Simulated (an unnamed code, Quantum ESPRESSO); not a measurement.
# Charging 1T-SiSe2, 1 layer, part 2 of 5

Aim: potential against charge for 1T-SiSe2, 1 layer facing a metal electrode, and the capacitance that follows.

Quantum ESPRESSO 7.5; plane-wave DFT, LDA, GBRV ultrasoft pseudopotentials; geometry by the unnamed code with PAW datasets.

So far: The starting structure; Geometry from the unnamed code.

## Step 3: Self-consistent run: charge -0.032 e

ESM with bc3 puts vacuum below and a metal electrode at the cell's upper end, z = c/2, which holds the counter charge and sets the zero of potential. tot_charge counts missing electrons, so a negative value adds electrons. The energies and forces that the log prints for charged cells are not used here.

Level of this step: plane-wave DFT, LDA, GBRV ultrasoft pseudopotentials (Quantum ESPRESSO 7.5).

The input, q0.in:

```
&control
  prefix = 'q0'
  outdir = './out'
  pseudo_dir = './pseudo'
  calculation = 'scf'
  tprnfor = .true.
/
&system
  ibrav = 0
  nat = 3
  ntyp = 2
  ecutwfc = 40
  ecutrho = 200
  occupations = 'smearing'
  smearing = 'fd'
  degauss = 0.004
  assume_isolated = 'esm'
  esm_bc = 'bc3'
  tot_charge = -0.032
/
&electrons
  conv_thr = 1e-08
  mixing_beta = 0.4
  electron_maxstep = 120
  mixing_mode = 'local-TF'
/
ATOMIC_SPECIES
  Se  78.9710  se_lda_v1.uspp.F.UPF
  Si  28.0850  si_lda_v1.uspp.F.UPF
CELL_PARAMETERS angstrom
  3.50794888298888 -0.00000000000000 -0.00000000000000
  -1.75397444149444 3.03797284784562 0.00000000000000
  -0.00000000000000 0.00000000000000 17.80804977810000
ATOMIC_POSITIONS crystal
  Se  0.666666666667 0.333333333333 0.031629758678
  Si  0.000000000000 0.000000000000 0.112308874692
  Se  0.333333333333 0.666666666667 0.192987762603
K_POINTS automatic
  30 30 1 0 0 0
```

Command:

```
> OMP_NUM_THREADS=1 mpirun -n 4 pw.x -nk 4 -in q0.in > q0.out
```

The program printed:

```text
Program PWSCF v.7.5 starts
[citation notice left out]

     Parallel version (MPI & OpenMP), running on       4 processor cores
     Number of MPI processes:                 4
     Threads/MPI process:                     1

     MPI processes distributed on     1 nodes
[...]
Current dimensions of program PWSCF are:
     Max number of different atomic species (ntypx) = 10
     Max number of k-points (npk) =  40000
     Max angular momentum in pseudopotentials (lmaxx) =  4
     Message from routine setup:
     using ibrav=0 with symmetry is DISCOURAGED, use correct ibrav instead

     K-points division:     npool     =       4
     Subspace diagonalization in iterative solution of the eigenvalue problem:
     a serial algorithm will be used

     G-vector sticks info
     --------------------
     sticks:   dense  smooth     PW     G-vecs:    dense   smooth      PW
     Sum         595     499    151                61105    43833    7293

     Using Slab Decomposition

     bravais-lattice index     =            0
     lattice parameter (alat)  =       6.6291  a.u.
     unit-cell volume          =    1280.7080 (a.u.)^3
     number of atoms/cell      =            3
     number of atomic types    =            2
     number of electrons       =        16.03
     number of Kohn-Sham states=           12
     kinetic-energy cutoff     =      40.0000  Ry
     charge density cutoff     =     200.0000  Ry
     scf convergence threshold =      1.0E-08
     mixing beta               =       0.4000
     number of iterations used =            8  local-TF  mixing
     Exchange-correlation= SLA  PZ   NOGX NOGC
                           (   1   1   0   0   0   0   0)

     Effective Screening Medium Method
     =================================
     Boundary Conditions: Vacuum-Slab-Metal
     total charge in unit cell        =  -0.0320
     grid points for fit at edges     =        4

     celldm(1)=   6.629063  celldm(2)=   0.000000  celldm(3)=   0.000000
     celldm(4)=   0.000000  celldm(5)=   0.000000  celldm(6)=   0.000000

     crystal axes: (cart. coord. in units of alat)
               a(1) = (   1.000000  -0.000000  -0.000000 )
               a(2) = (  -0.500000   0.866025   0.000000 )
               a(3) = (  -0.000000   0.000000   5.076485 )

     reciprocal axes: (cart. coord. in units 2 pi/alat)
               b(1) = (  1.000000  0.577350  0.000000 )
               b(2) = (  0.000000  1.154701  0.000000 )
               b(3) = (  0.000000  0.000000  0.196987 )

     PseudoPot. # 1 for Se read from file:
     ./pseudo/se_lda_v1.uspp.F.UPF
     Pseudo is Ultrasoft + core correction, Zval =  6.0
     Generated by new atomic code, or converted to UPF format
     Using radial grid of  877 points,  6 beta functions with:
                l(1) =   0
                l(2) =   0
                l(3) =   1
                l(4) =   1
                l(5) =   2
                l(6) =   2
     Q(r) pseudized with  8 coefficients,  rinner =    1.300   1.300   1.300
                                                       1.300   1.300

     PseudoPot. # 2 for Si read from file:
     ./pseudo/si_lda_v1.uspp.F.UPF
     Pseudo is Ultrasoft + core correction, Zval =  4.0
     Generated by new atomic code, or converted to UPF format
     Using radial grid of  899 points,  6 beta functions with:
                l(1) =   0
                l(2) =   0
                l(3) =   1
                l(4) =   1
                l(5) =   2
                l(6) =   2
     Q(r) pseudized with  8 coefficients,  rinner =    0.900   0.900   0.900
                                                       0.900   0.900

     atomic species   valence    mass     pseudopotential
     Se                6.00    78.97100     Se( 1.00)
     Si                4.00    28.08500     Si( 1.00)

      6 Sym. Ops. (no inversion) found

   Cartesian axes

     site n.     atom                  positions (alat units)
         1        Se     tau(   1) = (   0.5000000   0.2886751   0.1605680  )
         2        Si     tau(   2) = (   0.0000000   0.0000000   0.5701343  )
         3        Se     tau(   3) = (  -0.0000000   0.5773503   0.9796995  )

     number of k points=    91  Fermi-Dirac smearing, width (Ry)=  0.0040
                       cart. coord. in units 2pi/alat
        k(    1) = (   0.0000000   0.0000000   0.0000000), wk =   0.0022222
        k(    2) = (   0.0000000   0.0384900   0.0000000), wk =   0.0133333
        k(    3) = (   0.0000000   0.0769800   0.0000000), wk =   0.0133333
        k(    4) = (   0.0000000   0.1154701   0.0000000), wk =   0.0133333
        k(    5) = (   0.0000000   0.1539601   0.0000000), wk =   0.0133333
        k(    6) = (   0.0000000   0.1924501   0.0000000), wk =   0.0133333
        k(    7) = (   0.0000000   0.2309401   0.0000000), wk =   0.0133333
        k(    8) = (   0.0000000   0.2694301   0.0000000), wk =   0.0133333
        k(    9) = (   0.0000000   0.3079201   0.0000000), wk =   0.0133333
        k(   10) = (   0.0000000   0.3464102   0.0000000), wk =   0.0133333
[...]
k(   91) = (   0.3333333   0.5773503   0.0000000), wk =   0.0044444

     Dense  grid:    61105 G-vectors     FFT dimensions: (  30,  30, 160)

     Smooth grid:    43833 G-vectors     FFT dimensions: (  27,  27, 135)

     Initial potential from superposition of free atoms

     starting charge      15.9993, renormalised to      16.0320

     negative rho (up, down):  3.587E-04 0.000E+00
     Starting wfcs are   12 randomized atomic wfcs

     Self-consistent Calculation

     iteration #  1     ecut=    40.00 Ry     beta= 0.40
     Davidson diagonalization with overlap
     ethr =  1.00E-02,  avg # of iterations =  4.1

     Threshold (ethr) on eigenvalues was too large:
     Diagonalizing with lowered threshold

     Davidson diagonalization with overlap
     ethr =  6.30E-04,  avg # of iterations =  6.9

     negative rho (up, down):  3.916E-04 0.000E+00

     total energy              =     -96.06411347 Ry
     estimated scf accuracy    <       0.07433170 Ry

     iteration #  2     ecut=    40.00 Ry     beta= 0.40
[...]
negative rho (up, down):  9.346E-04 0.000E+00

[...]
total energy              =     -96.05851081 Ry
[...]
c_bands:  2 eigenvalues not converged
     c_bands:  1 eigenvalues not converged
     c_bands:  2 eigenvalues not converged
     c_bands:  3 eigenvalues not converged
     c_bands:  3 eigenvalues not converged
     c_bands:  3 eigenvalues not converged
     c_bands:  3 eigenvalues not converged
     c_bands:  3 eigenvalues not converged
[...]
negative rho (up, down):  4.996E-05 0.000E+00

[...]
total energy              =     -96.08705094 Ry
     estimated scf accuracy    <       0.00021134 Ry

     iteration #  9     ecut=    40.00 Ry     beta= 0.40
[...]
c_bands:  1 eigenvalues not converged
     c_bands:  2 eigenvalues not converged
     c_bands:  1 eigenvalues not converged
     c_bands:  1 eigenvalues not converged
     c_bands:  1 eigenvalues not converged
     c_bands:  1 eigenvalues not converged
     c_bands:  3 eigenvalues not converged
     c_bands:  3 eigenvalues not converged
     c_bands:  3 eigenvalues not converged
     c_bands:  2 eigenvalues not converged
[...]
negative rho (up, down):  6.298E-05 0.000E+00

[...]
total energy              =     -96.08720135 Ry
     estimated scf accuracy    <       0.00009719 Ry

     iteration # 10     ecut=    40.00 Ry     beta= 0.40
[...]
c_bands:  1 eigenvalues not converged
     c_bands:  1 eigenvalues not converged
     c_bands:  1 eigenvalues not converged
     c_bands:  2 eigenvalues not converged
     c_bands:  2 eigenvalues not converged
     c_bands:  2 eigenvalues not converged
     c_bands:  1 eigenvalues not converged
[...]
negative rho (up, down):  2.793E-05 0.000E+00

[...]
total energy              =     -96.08726791 Ry
     estimated scf accuracy    <       0.00042834 Ry

     iteration # 11     ecut=    40.00 Ry     beta= 0.40
[...]
c_bands:  1 eigenvalues not converged
     c_bands:  1 eigenvalues not converged
     c_bands:  1 eigenvalues not converged
     c_bands:  2 eigenvalues not converged
     c_bands:  2 eigenvalues not converged
     c_bands:  2 eigenvalues not converged
     c_bands:  1 eigenvalues not converged
[...]
negative rho (up, down):  5.818E-05 0.000E+00

[...]
total energy              =     -96.08728940 Ry
     estimated scf accuracy    <       0.00017841 Ry

     iteration # 12     ecut=    40.00 Ry     beta= 0.40
[...]
c_bands:  1 eigenvalues not converged
     c_bands:  1 eigenvalues not converged
     c_bands:  2 eigenvalues not converged
     c_bands:  1 eigenvalues not converged
     c_bands:  2 eigenvalues not converged
     c_bands:  2 eigenvalues not converged
[...]
negative rho (up, down):  1.609E-04 0.000E+00

[...]
total energy              =     -96.08728260 Ry
     estimated scf accuracy    <       0.00006668 Ry

     iteration # 13     ecut=    40.00 Ry     beta= 0.40
[...]
c_bands:  1 eigenvalues not converged
     c_bands:  1 eigenvalues not converged
[...]
negative rho (up, down):  4.729E-04 0.000E+00

[...]
total energy              =     -96.08725275 Ry
     estimated scf accuracy    <       0.00001659 Ry

     iteration # 14     ecut=    40.00 Ry     beta= 0.40
[...]
negative rho (up, down):  3.813E-04 0.000E+00

[...]
total energy              =     -96.08728643 Ry
     estimated scf accuracy    <       0.00000887 Ry

     iteration # 15     ecut=    40.00 Ry     beta= 0.40
[...]
negative rho (up, down):  4.506E-04 0.000E+00

[...]
total energy              =     -96.08727678 Ry
     estimated scf accuracy    <       0.00000357 Ry

     iteration # 16     ecut=    40.00 Ry     beta= 0.40
[...]
negative rho (up, down):  4.337E-04 0.000E+00

[...]
total energy              =     -96.08727601 Ry
     estimated scf accuracy    <       0.00000072 Ry

     iteration # 17     ecut=    40.00 Ry     beta= 0.40
[...]
c_bands:  1 eigenvalues not converged
[...]
negative rho (up, down):  4.065E-04 0.000E+00

[...]
total energy              =     -96.08727257 Ry
     estimated scf accuracy    <       0.00000022 Ry

     iteration # 18     ecut=    40.00 Ry     beta= 0.40
[...]
negative rho (up, down):  4.436E-04 0.000E+00

[...]
total energy              =     -96.08726283 Ry
     estimated scf accuracy    <       0.00000012 Ry

     iteration # 19     ecut=    40.00 Ry     beta= 0.40
[...]
negative rho (up, down):  4.620E-04 0.000E+00

[...]
total energy              =     -96.08726081 Ry
     estimated scf accuracy    <       0.00000016 Ry

     iteration # 20     ecut=    40.00 Ry     beta= 0.40
[...]
negative rho (up, down):  4.626E-04 0.000E+00

[...]
total energy              =     -96.08726155 Ry
     estimated scf accuracy    <       0.00000004 Ry

     iteration # 21     ecut=    40.00 Ry     beta= 0.40
[...]
negative rho (up, down):  4.616E-04 0.000E+00

[...]
End of self-consistent calculation

          k = 0.0000 0.0000 0.0000 (  5527 PWs)   bands (ev):

   -18.5044 -16.5744  -9.5968  -5.0662  -4.0879  -4.0879  -3.8920  -3.8920
    -1.5317  -0.2197   0.7115   0.7115

          k = 0.0000 0.0385 0.0000 (  5531 PWs)   bands (ev):

   -18.4902 -16.5647  -9.5922  -5.0606  -4.3366  -4.2225  -3.9072  -3.7920
    -1.4085  -0.1087   0.6488   0.7388

          k = 0.0000 0.0770 0.0000 (  5515 PWs)   bands (ev):

   -18.4478 -16.5358  -9.5798  -5.0560  -4.8102  -4.4435  -4.1007  -3.6732
    -1.1193   0.1237   0.5605   0.8200

          k = 0.0000 0.1155 0.0000 (  5503 PWs)   bands (ev):

   -18.3774 -16.4886  -9.5637  -5.4242  -4.9833  -4.6834  -4.4316  -3.5977
    -0.8366   0.1407   0.7656   0.9531

          k = 0.0000 0.1540 0.0000 (  5509 PWs)   bands (ev):

   -18.2798 -16.4245  -9.5521  -6.0121  -4.9487  -4.9275  -4.8227  -3.5706
    -0.7621   0.1414   1.0357   1.1302

          k = 0.0000 0.1925 0.0000 (  5509 PWs)   bands (ev):

   -18.1557 -16.3455  -9.5589  -6.5858  -5.2429  -5.1671  -4.8885  -3.5866
    -0.9508   0.3002   1.2480   1.3369

[...]
the Fermi energy is    -3.1373 ev

!    total energy              =     -96.08726200 Ry
     estimated scf accuracy    <          2.5E-09 Ry
     smearing contrib. (-TS)   =      -0.00022208 Ry
     internal energy E=F+TS    =     -96.08703992 Ry

     The total energy is F=E-TS. E is the sum of the following terms:
     one-electron contribution =   -1946.19059759 Ry
     hartree contribution      =     975.80450817 Ry
     xc contribution           =     -62.95379809 Ry
     ewald contribution        =     937.25284758 Ry

     convergence has been achieved in  21 iterations

     negative rho (up, down):  4.616E-04 0.000E+00

     Forces acting on atoms (cartesian axes, Ry/au):

     atom    1 type  1   force =     0.00000000    0.00000000    0.01550791
     atom    2 type  2   force =     0.00000000    0.00000000   -0.00248357
     atom    3 type  1   force =     0.00000000    0.00000000   -0.01270963

     Total force =     0.020204     Total SCF correction =     0.000044

[...]
=------------------------------------------------------------------------------=
   JOB DONE.
=------------------------------------------------------------------------------=
[...]
```

Hardware: 4 MPI ranks of Arm Neoverse V1, shared host.

This step gave:

* Fermi energy: -3.137 eV
* vacuum line at the lower end of the cell, over the Fermi level: 5.481 eV
* slope of the potential above: -0.5423 eV/Å
* vacuum line at the upper end of the cell, over the Fermi level: 3.137 eV

The potential energy, planar mean oscillates, so the rows of the table below give means over windows of 1 Å about each position, cut where the curve ends. Its maxima inside the range that stand out by 2 % of the span (Å: eV): 1.3: -5.39, 2.7: -5.41, 5.3: 4.86. Its minima: 0.6: -14.3, 2.0: -10.2, 3.5: -14.3.

Electrostatic potential energy of an electron; zero at the Fermi level. Potential energy, planar mean against z; means over each step:

```csv
z (Å),"potential energy, planar mean (eV)"
-8,5.48
-7,5.48
-6,5.48
-5,5.48
-4,5.48
-3,5.48
-2,5.45
-1,4.80
0,-4.41
1,-9.50
2,-8.66
3,-9.53
4,-4.48
5,4.49
6,4.67
7,4.17
8,3.63
```

The run needed 21 iterations to bring the estimated error under 1e-08 Ry.

Inside the slab this potential holds the local part of the pseudopotentials, which can be repulsive at the nuclei; only its value in the vacuum has a meaning of its own.

Gauss's law asks for a slope of 180.95 q/A = -0.543 eV/Å in the gap; the run gives -0.542.

## Step 4: Self-consistent run: charge -0.016 e

The charge is stepped; where the run before has converged, its density is the start.

q1.in is the input of step 3 with these lines changed:

```diff
@@ -1,3 +1,3 @@
 &control
-  prefix = 'q0'
+  prefix = 'q1'
   outdir = './out'
@@ -18,3 +18,3 @@
   esm_bc = 'bc3'
-  tot_charge = -0.032
+  tot_charge = -0.016
 /
@@ -25,2 +25,3 @@
   mixing_mode = 'local-TF'
+  startingpot = 'file'
 /
```

Command:

```
> cp -r out/q0.save out/q1.save
> OMP_NUM_THREADS=1 mpirun -n 4 pw.x -nk 4 -in q1.in > q1.out
```

The program printed:

```text
[banner, memory and clock lines left out]
Program PWSCF v.7.5 starts
[...]
Message from routine setup:
[...]
number of electrons       =        16.02
     number of Kohn-Sham states=           12
     kinetic-energy cutoff     =      40.0000  Ry
     charge density cutoff     =     200.0000  Ry
[...]
number of k points=    91  Fermi-Dirac smearing, width (Ry)=  0.0040
[...]
Dense  grid:    61105 G-vectors     FFT dimensions: (  30,  30, 160)
[...]
The initial density is read from file :
[...]
negative rho (up, down):  4.612E-04 0.000E+00
     Starting wfcs are   12 randomized atomic wfcs
[...]
negative rho (up, down):  4.067E-04 0.000E+00
[...]
estimated scf accuracy    <       0.00926974 Ry
[...]
negative rho (up, down):  3.991E-04 0.000E+00
[...]
estimated scf accuracy    <       0.00549992 Ry
[...]
negative rho (up, down):  2.793E-04 0.000E+00
[...]
estimated scf accuracy    <       0.00034653 Ry
[...]
negative rho (up, down):  2.625E-04 0.000E+00
[...]
estimated scf accuracy    <       0.00046088 Ry
[...]
negative rho (up, down):  1.815E-04 0.000E+00
[...]
estimated scf accuracy    <       0.00021802 Ry
[...]
negative rho (up, down):  1.792E-04 0.000E+00
[...]
estimated scf accuracy    <       0.00012545 Ry
[...]
negative rho (up, down):  1.859E-04 0.000E+00
[...]
estimated scf accuracy    <       0.00004396 Ry
[...]
negative rho (up, down):  2.608E-04 0.000E+00
[...]
estimated scf accuracy    <       0.00002202 Ry
[...]
negative rho (up, down):  3.466E-04 0.000E+00
[...]
estimated scf accuracy    <       0.00000806 Ry
[...]
negative rho (up, down):  3.333E-04 0.000E+00
[...]
estimated scf accuracy    <       0.00002023 Ry
[...]
negative rho (up, down):  3.781E-04 0.000E+00
[...]
estimated scf accuracy    <       0.00001046 Ry
[...]
negative rho (up, down):  4.072E-04 0.000E+00
[...]
estimated scf accuracy    <       0.00000711 Ry
[...]
negative rho (up, down):  4.534E-04 0.000E+00
[...]
estimated scf accuracy    <       0.00000074 Ry
[...]
negative rho (up, down):  4.410E-04 0.000E+00
[...]
estimated scf accuracy    <       0.00000179 Ry
[...]
negative rho (up, down):  4.467E-04 0.000E+00
[...]
estimated scf accuracy    <       0.00000031 Ry
[...]
negative rho (up, down):  4.664E-04 0.000E+00
[...]
estimated scf accuracy    <       0.00000013 Ry
[...]
negative rho (up, down):  4.698E-04 0.000E+00
[...]
estimated scf accuracy    <       0.00000004 Ry
[...]
negative rho (up, down):  4.718E-04 0.000E+00
[...]
estimated scf accuracy    <       0.00000001 Ry
[...]
negative rho (up, down):  4.740E-04 0.000E+00
[...]
the Fermi energy is    -4.3528 ev
!    total energy              =     -96.08285019 Ry
     estimated scf accuracy    <          2.2E-09 Ry
     smearing contrib. (-TS)   =      -0.00015445 Ry
     internal energy E=F+TS    =     -96.08269574 Ry
[...]
one-electron contribution =   -1944.82881408 Ry
     hartree contribution      =     974.43886675 Ry
     xc contribution           =     -62.94559599 Ry
     ewald contribution        =     937.25284758 Ry
     convergence has been achieved in  19 iterations
     negative rho (up, down):  4.740E-04 0.000E+00
[...]
Total force =     0.019750     Total SCF correction =     0.000125
[...]
```

Hardware: 4 MPI ranks.

Read from the output:

| Property | Result |
| --- | --- |
| Fermi energy | -4.353 eV |
| vacuum line at the lower end of the cell, over the Fermi level | 5.532 eV |
| slope of the potential above | -0.2711 eV/Å |
| vacuum line at the upper end of the cell, over the Fermi level | 4.353 eV |

The electrode's potential over the Fermi level goes from 3.137 to 4.353 eV, the far face's from 5.481 to 5.532 eV.

(Part 2 of 5 ends here.)

[Logs are printed without paths, hosts, clocks, repeated set-up lines and the standing remarks that a program may print on its own settings, such as how far it seeks lower states.]

[Hosts, paths, dates, database ids (printed as entryN), source tags and the programs' standing remarks are cut or masked in the printed files.]

[Maps of the electrostatic potential energy from the unnamed code leave out the sawtooth potential of an applied field or a dipole correction, so their vacuum need not be flat; planar profiles and work functions include it.]
